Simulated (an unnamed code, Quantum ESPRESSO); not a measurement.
# Mode couplings of Pb (Fm-3m) in a second program

Aim: mode couplings and λ of Pb (Fm-3m) by double-delta sums in Quantum ESPRESSO.

Main program and level: the unnamed code and Quantum ESPRESSO 7.5; DFT PBE, scalar-relativistic, plane waves, PAW, in the first sound run; inputs show where later runs differ.

### 1. The structure

The structure is cubic, space group Fm-3m (No. 225). The conventional cell has a = 4.950 Å, b = 4.950 Å, c = 4.950 Å, α = 90.00°, β = 90.00°, γ = 90.00°. Nearest to Pb lie 12 Pb at 3.50 Å.

### 2. Relaxation

The structure is brought to rest under this functional.

input.yaml

```yaml
crystal:
  lattice:
    - [0.0, 2.47502, 2.47502]
    - [2.47502, 0.0, 2.47502]
    - [2.47502, 2.47502, 0.0]
  atoms:
    - { symbol: Pb, position: [0.0, 0.0, 0.0] }
kpoints:
  mp_grid: { grid: [10, 10, 10] }
hamiltonian:
  xc: pbe
scf:
  occupations: { method: gaussian, width: 0.1 }
output:
  forces: true
  stress: true
  eigenvalues: true
relax:
  adjacent_minimum: "off"
  f_tol: 0.005
  max_steps: 80
  cell: { stress_tol: 0.05 }
```

Started as:

```bash
dft run input.yaml --threads 4 --pin off --max-ram 8192MiB --backend cpu --events-out ev --progress --plain --runs-dir out
```

Numbers of over 12 decimals in the logs are rounded to 6 here.

The program printed:

```text
[the first part of the log is left out]
  E_local      = -1047.231364  (includes V_loc(G=0)·N_el)
  E_nonlocal   = 349.539188
  E_hartree    = 414.997797
  E_xc         = -220.545104
  E_vxc        = -132.177028  (∫ρ·V_xc dr)
  E_paw        = -10405.502904  (= ΣΔE_a)
  E_vpaw       = -334.641595  (= ΣTr[D̂ρ^β])
  E_aug_tail   = 0.000050  (compensation charges beyond the density's cutoff)
  E_ewald      = -1286.039111
  E_smearing   = -0.003679  (= −TS)
  E_closure    = -0.000000  (closes the sum)
  Σ components = -11906.412483   (vs F -11906.412483, Δ=0.00e0)
--- Forces (eV/Å), atoms counted from 1 ---
  atom   1  Pb    -0.00000000     0.00000000     0.00000000
  max |Σ_I F_I| component: 5.75e-32 eV/Å
--- Stress (GPa, compression-positive) ---
        0.023745      -0.000000       0.000000
       -0.000000       0.023745       0.000000
        0.000000       0.000000       0.023745
  P = ⅓ Tr σ = 0.0237 GPa (0.237 kbar)
--- Band table (eV; the first three rows and the last of 47) ---
  k-point 0: bands = ["-6.7934", "-6.7934", "-6.7934", "-6.6730", "-6.6730", "-1.1688", "17.2987", "17.2987", "17.2987", "19.9767", "20.9911"]
  k-point 1: bands = ["-6.7934", "-6.7815", "-6.7815", "-6.6733", "-6.6733", "-0.9858", "15.3631", "17.0785", "17.0785", "19.5586", "21.9181"]
  k-point 2: bands = ["-6.7953", "-6.7635", "-6.7635", "-6.6602", "-6.6602", "-0.4395", "12.3761", "16.5856", "16.5856", "19.1456", "22.1842"]
  k-point 46: bands = ["-6.8005", "-6.7886", "-6.6754", "-6.6223", "-6.5262", "3.5709", "8.3548", "9.7015", "10.6724", "19.7498", "20.6573"]
--- Relaxed structure (2 steps of the walk, 2 accepted, 1 SCFs on fresh bases) ---
  F+E_penalty+E_count = -11906.41248335 eV   max|allowed force component| = 0.000e0 eV/Å   (the final SCF, on the basis selected at the relaxed cell)
  cell:  # Å, volume = 31.8339 Å³
    - [0, 2.515475, 2.515475]
    - [2.515475, 0, 2.515475]
    - [2.515475, 2.515475, 0]
  atoms:
    - { symbol: Pb, position: [0.0, 0.0, 0.0] }
```

Elapsed: 0.97 s, on 4 threads of Arm Neoverse V2, shared host; peak memory 0.3 GiB; 3 s of CPU time.

The steps of the relaxation:

```
step  energy less that of the first step (eV)  largest force component (eV/Å)  pressure (GPa)  volume (Å³)
   1                                   0.0000                          0.0000            2.15        30.32
   2                                  -0.0096                          0.0000            0.02        31.83
   3                                  -0.0098                          0.0000            0.02        31.83
```

The log counts 1 steps on a newly chosen plane-wave basis, not all of them marked here; energy and pressure can jump at such steps.

| conventional cell, symmetrised | before | after | change |
| --- | --- | --- | --- |
| a (Å) | 4.950 | 5.031 | +1.6 % |
| b (Å) | 4.950 | 5.031 | +1.6 % |
| c (Å) | 4.950 | 5.031 | +1.6 % |
| volume (Å³/atom) | 30.32 | 31.83 | +5.0 % |

Final coordinates:

```
Pb
1.0
     0.00000    2.51547    2.51547
     2.51547    0.00000    2.51547
     2.51547    2.51547    0.00000
Pb
1
Direct
  0.00000 0.00000 0.00000
```

This step gave:

```
pressure          : 0.02374 GPa
volume per atom   : 31.83 Å³
metallic on mesh  : yes
gap on the k-mesh : 0 eV
```

The largest force is now zero by symmetry and the largest stress component 0.024 GPa.

### 3. Ground state with pw.x

ph.x needs a tightly converged ground state on the same k mesh; the cell is that of the step before.

This step: DFT PBE, scalar-relativistic, plane waves, GBRV ultrasoft pseudopotentials (Quantum ESPRESSO 7.5).

pw.in

```
&CONTROL
  calculation = 'scf'
  prefix      = 'x'
  outdir      = './tmp'
  pseudo_dir  = './pseudo'
  tprnfor     = .true.
  tstress     = .true.
/
&SYSTEM
  ibrav       = 0
  nat         = 1
  ntyp        = 1
  ecutwfc     = 45.0
  ecutrho     = 360.0
  occupations = 'smearing'
  smearing    = 'fd'
  degauss     = 0.00734986
  nbnd        = 14
/
&ELECTRONS
  conv_thr    = 1.0d-11
  mixing_beta = 0.5
/
ATOMIC_SPECIES
 Pb    207.2000  Pb.upf
CELL_PARAMETERS angstrom
     0.000000000    2.515474845    2.515474845
     2.515474845    0.000000000    2.515474845
     2.515474845    2.515474845    0.000000000
ATOMIC_POSITIONS crystal
 Pb     0.000000000   0.000000000   0.000000000
K_POINTS automatic
 10 10 10 0 0 0
```

Started as:

```bash
OMP_NUM_THREADS=1 mpirun -n 4 pw.x -nk 4 -in pw.in > pw.x.log
```

The program printed:

```text
Program PWSCF v.7.5

     This program is part of the open-source Quantum ESPRESSO suite
     for quantum simulation of materials; please cite
         "P. Giannozzi et al., J. Phys.:Condens. Matter 21 395502 (2009);
         "P. Giannozzi et al., J. Phys.:Condens. Matter 29 465901 (2017);
         "P. Giannozzi et al., J. Chem. Phys. 152 154105 (2020);
     in publications or presentations arising from this work. More details at

     Message from routine setup:
     using ibrav=0 with symmetry is DISCOURAGED, use correct ibrav instead

     G-vector sticks info
     --------------------
     sticks:   dense  smooth     PW     G-vecs:    dense   smooth      PW
     Sum        1135     559    187                24933     8801    1591

     Using Slab Decomposition

     bravais-lattice index     =            0
     lattice parameter (alat)  =       6.7225  a.u.
     unit-cell volume          =     214.8258 (a.u.)^3
     number of atoms/cell      =            1
     number of atomic types    =            1
     number of electrons       =        14.00
     number of Kohn-Sham states=           14
     kinetic-energy cutoff     =      45.0000  Ry
     charge density cutoff     =     360.0000  Ry
     scf convergence threshold =      1.0E-11
     mixing beta               =       0.5000
     number of iterations used =            8  plain     mixing
     Exchange-correlation= SLA  PW   PBE  PBE
                           (   1   4   3   4   0   0   0)

     celldm(1)=   6.722547  celldm(2)=   0.000000  celldm(3)=   0.000000
     celldm(4)=   0.000000  celldm(5)=   0.000000  celldm(6)=   0.000000

     crystal axes: (cart. coord. in units of alat)
               a(1) = (   0.000000   0.707107   0.707107 )
               a(2) = (   0.707107   0.000000   0.707107 )
               a(3) = (   0.707107   0.707107   0.000000 )

     reciprocal axes: (cart. coord. in units 2 pi/alat)
               b(1) = ( -0.707107  0.707107  0.707107 )
               b(2) = (  0.707107 -0.707107  0.707107 )
               b(3) = (  0.707107  0.707107 -0.707107 )

     PseudoPot. # 1 for Pb read from file:
     ./pseudo/Pb.upf
     Pseudo is Ultrasoft + core correction, Zval = 14.0
     Using radial grid of  899 points,  6 beta functions with:
                l(1) =   0
                l(2) =   0
                l(3) =   1
                l(4) =   1
                l(5) =   2
                l(6) =   2
     Q(r) pseudized with  6 coefficients,  rinner =    1.000   1.000   1.000
                                                       1.000   1.000

     atomic species   valence    mass     pseudopotential
     Pb               14.00   207.20000     Pb( 1.00)

     48 Sym. Ops., with inversion, found

   Cartesian axes

     site n.     atom                  positions (alat units)
         1        Pb     tau(   1) = (   0.0000000   0.0000000   0.0000000  )

     number of k points=    47  Fermi-Dirac smearing, width (Ry)=  0.0073
                       cart. coord. in units 2pi/alat
        k(    1) = (   0.0000000   0.0000000   0.0000000), wk =   0.0020000
        k(    2) = (   0.0707107   0.0707107  -0.0707107), wk =   0.0160000
        k(    3) = (   0.1414214   0.1414214  -0.1414214), wk =   0.0160000
        k(    4) = (   0.2121320   0.2121320  -0.2121320), wk =   0.0160000
        k(    5) = (   0.2828427   0.2828427  -0.2828427), wk =   0.0160000
        k(    6) = (  -0.3535534  -0.3535534   0.3535534), wk =   0.0080000
        k(    7) = (   0.1414214  -0.0000000   0.0000000), wk =   0.0120000
        k(    8) = (   0.2121320   0.0707107  -0.0707107), wk =   0.0480000
        k(    9) = (   0.2828427   0.1414214  -0.1414214), wk =   0.0480000
        k(   10) = (   0.3535534   0.2121320  -0.2121320), wk =   0.0480000
        k(   11) = (  -0.2828427  -0.4242641   0.4242641), wk =   0.0480000
        k(   12) = (  -0.2121320  -0.3535534   0.3535534), wk =   0.0480000
        k(   13) = (  -0.1414214  -0.2828427   0.2828427), wk =   0.0480000
        k(   14) = (  -0.0707107  -0.2121320   0.2121320), wk =   0.0480000
        k(   15) = (   0.0000000  -0.1414214   0.1414214), wk =   0.0240000
        k(   16) = (   0.2828427  -0.0000000   0.0000000), wk =   0.0120000
[...]
k(   40) = (   0.0000000  -0.2828427   0.4242641), wk =   0.0480000
        k(   41) = (  -0.1414214  -0.5656854   0.7071068), wk =   0.0480000
        k(   42) = (  -0.0707107  -0.4949747   0.6363961), wk =   0.0960000
        k(   43) = (   0.0000000  -0.4242641   0.5656854), wk =   0.0480000
        k(   44) = (  -0.7071068   0.1414214   0.0000000), wk =   0.0240000
        k(   45) = (  -0.1414214  -0.4242641   0.7071068), wk =   0.0480000
        k(   46) = (  -0.0707107  -0.3535534   0.6363961), wk =   0.0480000
        k(   47) = (  -0.7071068   0.2828427   0.0000000), wk =   0.0240000

     Dense  grid:    24933 G-vectors     FFT dimensions: (  45,  45,  45)

     Smooth grid:     8801 G-vectors     FFT dimensions: (  30,  30,  30)

     Check: negative core charge=   -0.000002

     Initial potential from superposition of free atoms

     starting charge      13.9976, renormalised to      14.0000

     negative rho (up, down):  1.585E-02 0.000E+00
     Starting wfcs are    9 randomized atomic wfcs +    5 random wfcs

     Self-consistent Calculation

     iteration #  1     ecut=    45.00 Ry     beta= 0.50
     Davidson diagonalization with overlap
     ethr =  1.00E-02,  avg # of iterations =  5.1

     Threshold (ethr) on eigenvalues was too large:
     Diagonalizing with lowered threshold

     Davidson diagonalization with overlap
     c_bands:  1 eigenvalues not converged
     ethr =  1.66E-05,  avg # of iterations = 13.2

     negative rho (up, down):  1.593E-02 0.000E+00

     total energy              =    -164.15737021 Ry
     estimated scf accuracy    <       0.00233294 Ry

     iteration #  2     ecut=    45.00 Ry     beta= 0.50
     Davidson diagonalization with overlap
     ethr =  1.67E-05,  avg # of iterations =  2.0

     negative rho (up, down):  1.602E-02 0.000E+00

     total energy              =    -164.15770160 Ry
     estimated scf accuracy    <       0.00016777 Ry

     iteration #  3     ecut=    45.00 Ry     beta= 0.50
     Davidson diagonalization with overlap
     ethr =  1.20E-06,  avg # of iterations =  3.6

     negative rho (up, down):  1.613E-02 0.000E+00

     total energy              =    -164.15771711 Ry
     estimated scf accuracy    <       0.00002421 Ry

     iteration #  4     ecut=    45.00 Ry     beta= 0.50
[...]
k = 0.0000 0.0000 0.0000 (  1067 PWs)   bands (ev):

    -6.4869  -6.4869  -6.4869  -6.3671  -6.3671  -0.8707  17.5948  17.5948
    17.5948  18.5479  20.3299  21.3084  22.7017  22.7017

          k = 0.0707 0.0707-0.0707 (  1091 PWs)   bands (ev):

    -6.4869  -6.4751  -6.4751  -6.3674  -6.3674  -0.6881  15.6586  17.3751
    17.3751  18.5587  19.8991  22.2333  23.0955  23.0955

          k = 0.1414 0.1414-0.1414 (  1098 PWs)   bands (ev):

    -6.4889  -6.4572  -6.4572  -6.3544  -6.3544  -0.1426  12.6758  16.8833
    16.8833  18.5524  19.4840  22.5351  23.0894  23.0894

          k = 0.2121 0.2121-0.2121 (  1089 PWs)   bands (ev):

    -6.4948  -6.4602  -6.4602  -6.3123  -6.3123   0.7397   9.8971  16.3731
    16.3731  18.5436  19.3088  21.2798  22.2227  22.2227

          k = 0.2828 0.2828-0.2828 (  1101 PWs)   bands (ev):

    -6.5022  -6.4719  -6.4719  -6.2683  -6.2683   1.8221   7.6431  16.0065
    16.0065  18.5404  19.3781  20.3446  21.6699  21.6699

          k =-0.3536-0.3536 0.3536 (  1104 PWs)   bands (ev):

    -6.5055  -6.4773  -6.4773  -6.2504  -6.2504   2.4746   6.5957  15.8740
    15.8740  18.5411  19.6372  19.7961  21.4848  21.4848

          k = 0.1414-0.0000 0.0000 (  1082 PWs)   bands (ev):

    -6.5002  -6.4628  -6.4628  -6.3811  -6.3570  -0.6272  16.1604  16.6734
    16.6734  18.5693  19.5305  22.1342  23.4219  23.9332

          k = 0.2121 0.0707-0.0707 (  1099 PWs)   bands (ev):

    -6.5066  -6.4418  -6.4388  -6.3881  -6.3412  -0.2025  13.6641  15.9690
    16.4213  18.5698  19.5751  21.0038  23.1533  24.6435

          k = 0.2828 0.1414-0.1414 (  1092 PWs)   bands (ev):

    -6.5049  -6.4474  -6.4343  -6.3588  -6.3031   0.5702  10.8716  15.4601
    15.7938  18.5668  19.2886  21.2543  23.1674  23.6775

          k = 0.3536 0.2121-0.2121 (  1097 PWs)   bands (ev):

    -6.5031  -6.4629  -6.4455  -6.3125  -6.2629   1.6060   8.4560  15.0868
    15.2412  18.5576  18.8555  21.3500  22.8574  23.1063

          k =-0.2828-0.4243 0.4243 (  1094 PWs)   bands (ev):

    -6.4997  -6.4732  -6.4556  -6.2762  -6.2491   2.5106   6.9139  14.5192
    15.3580  18.5534  18.8049  20.9872  22.2476  23.1279

          k =-0.2121-0.3536 0.3536 (  1103 PWs)   bands (ev):

    -6.4920  -6.4749  -6.4565  -6.2718  -6.2661   2.2778   7.2784  14.2204
    15.8092  18.5591  19.1281  20.6804  21.9413  23.5664

          k =-0.1414-0.2828 0.2828 (  1101 PWs)   bands (ev):

    -6.4875  -6.4645  -6.4473  -6.3222  -6.2848   1.2418   9.2059  14.2505
    16.5201  18.5618  19.7960  20.5840  21.9577  24.3212

          k =-0.0707-0.2121 0.2121 (  1094 PWs)   bands (ev):

    -6.4887  -6.4519  -6.4395  -6.3725  -6.3203   0.2758  11.7571  14.6398
    17.2813  18.5640  20.3689  21.0801  22.3400  23.2974

          k = 0.0000-0.1414 0.1414 (  1081 PWs)   bands (ev):

    -6.4903  -6.4596  -6.4556  -6.3800  -6.3509  -0.3843  14.3053  15.6111
    17.6745  18.5651  20.2280  22.2040  22.5329  22.9422

          k = 0.2828-0.0000 0.0000 (  1086 PWs)   bands (ev):

    -6.5350  -6.4213  -6.3984  -6.3984  -6.3304   0.0997  13.8336  15.0953
    15.0953  18.4676  18.5715  19.2907  26.2259  26.2260

          k = 0.3536 0.0707-0.0707 (  1086 PWs)   bands (ev):

[...]
k = 0.4243 0.1414-0.1414 (  1091 PWs)   bands (ev):

[...]
k =-0.2121-0.4950 0.4950 (  1092 PWs)   bands (ev):

[...]
k =-0.1414-0.4243 0.4243 (  1090 PWs)   bands (ev):

[...]
k =-0.0707-0.3536 0.3536 (  1099 PWs)   bands (ev):

[...]
k = 0.0000-0.2828 0.2828 (  1093 PWs)   bands (ev):

[...]
k = 0.4243 0.0000-0.0000 (  1094 PWs)   bands (ev):

[...]
k = 0.4950 0.0707-0.0707 (  1084 PWs)   bands (ev):

[...]
k =-0.1414-0.5657 0.5657 (  1100 PWs)   bands (ev):

[...]
k =-0.0707-0.4950 0.4950 (  1106 PWs)   bands (ev):

[...]
k =-0.0000-0.4243 0.4243 (  1109 PWs)   bands (ev):

[...]
k = 0.5657-0.0000 0.0000 (  1086 PWs)   bands (ev):

[...]
k =-0.0707-0.6364 0.6364 (  1096 PWs)   bands (ev):

[...]
k = 0.0000-0.5657 0.5657 (  1105 PWs)   bands (ev):

[...]
k =-0.7071 0.0000 0.0000 (  1106 PWs)   bands (ev):

[...]
k = 0.2828 0.1414 0.0000 (  1098 PWs)   bands (ev):

[...]
k = 0.3536 0.2121-0.0707 (  1091 PWs)   bands (ev):

[...]
k =-0.2828-0.4243 0.5657 (  1100 PWs)   bands (ev):

[...]
k =-0.2121-0.3536 0.4950 (  1098 PWs)   bands (ev):

[...]
k = 0.4243 0.1414-0.0000 (  1086 PWs)   bands (ev):

[...]
k =-0.2121-0.4950 0.6364 (  1093 PWs)   bands (ev):

[...]
k =-0.1414-0.4243 0.5657 (  1095 PWs)   bands (ev):

[...]
k =-0.0707-0.3536 0.4950 (  1097 PWs)   bands (ev):

[...]
k = 0.0000-0.2828 0.4243 (  1099 PWs)   bands (ev):

    -6.4734  -6.4732  -6.3913  -6.3215  -6.2945   2.0879   9.4856  11.1287
[...]
k =-0.1414-0.5657 0.7071 (  1084 PWs)   bands (ev):

    -6.5785  -6.5081  -6.3125  -6.2575  -6.2480   2.9143   8.8350  11.8842
[...]
k =-0.0707-0.4950 0.6364 (  1096 PWs)   bands (ev):

    -6.5488  -6.4867  -6.3273  -6.2920  -6.2336   3.5964   8.3472  10.3550
[...]
k = 0.0000-0.4243 0.5657 (  1104 PWs)   bands (ev):

    -6.5212  -6.4241  -6.3706  -6.3277  -6.2508   3.6001   8.9560   9.0633
    12.7346  18.4423  18.6066  23.0995  24.2522  24.3856

          k =-0.7071 0.1414 0.0000 (  1102 PWs)   bands (ev):

    -6.5898  -6.5255  -6.2783  -6.2628  -6.2206   3.8017   7.7864  11.5955
    11.7785  17.2658  18.3688  18.5808  27.2250  27.8354

          k =-0.1414-0.4243 0.7071 (  1091 PWs)   bands (ev):

    -6.4877  -6.4780  -6.3835  -6.3040  -6.2495   3.2586   8.8130  10.2956
    12.1115  18.5688  20.0232  21.1651  22.5152  26.2901

          k =-0.0707-0.3536 0.6364 (  1092 PWs)   bands (ev):

    -6.4829  -6.4404  -6.4058  -6.3282  -6.2343   3.6631   8.6808   9.7791
    11.6544  18.5698  20.3309  21.9754  23.4184  23.7566

          k =-0.7071 0.2828 0.0000 (  1104 PWs)   bands (ev):

    -6.4940  -6.4825  -6.3693  -6.3167  -6.2206   3.8555   8.6628  10.0092
    10.9803  18.5676  20.0597  20.9821  24.0574  24.1484

     the Fermi energy is    10.5678 ev

!    total energy              =    -164.15771965 Ry
     estimated scf accuracy    <          1.9E-12 Ry
     smearing contrib. (-TS)   =      -0.00134074 Ry
     internal energy E=F+TS    =    -164.15637890 Ry

     The total energy is F=E-TS. E is the sum of the following terms:
     one-electron contribution =     -33.31780620 Ry
     hartree contribution      =      27.05731853 Ry
     xc contribution           =     -63.37376000 Ry
     ewald contribution        =     -94.52213124 Ry

     convergence has been achieved in   7 iterations

     negative rho (up, down):  1.616E-02 0.000E+00

     Forces acting on atoms (cartesian axes, Ry/au):

     atom    1 type  1   force =     0.00000000    0.00000000    0.00000000

     Total force =     0.000000     Total SCF correction =     0.000000

     Computing stress (Cartesian axis) and pressure

     negative rho (up, down):  1.616E-02 0.000E+00
          total   stress  (Ry/bohr**3)                   (kbar)     P=       -0.71
  -0.00000483   0.00000000   0.00000000           -0.71        0.00        0.00
   0.00000000  -0.00000483  -0.00000000            0.00       -0.71       -0.00
  -0.00000000   0.00000000  -0.00000483           -0.00        0.00       -0.71

     Writing all to output data dir ./tmp/x.save/ :
     XML data file, charge density, pseudopotentials, collected wavefunctions

   JOB DONE.
```

This step gave:

```
pressure : -0.071 GPa
```

With these potentials, mesh and smearing the cell is at -0.071 GPa.

[end of part 1 of 4]

[Logs are printed without paths, hosts, clocks, repeated set-up lines and the standing remarks that a program may print on its own settings, such as how far it seeks lower states.]

[Hosts, paths, dates, database ids (printed as entryN), source tags and the programs' standing remarks are cut or masked in the printed files.]
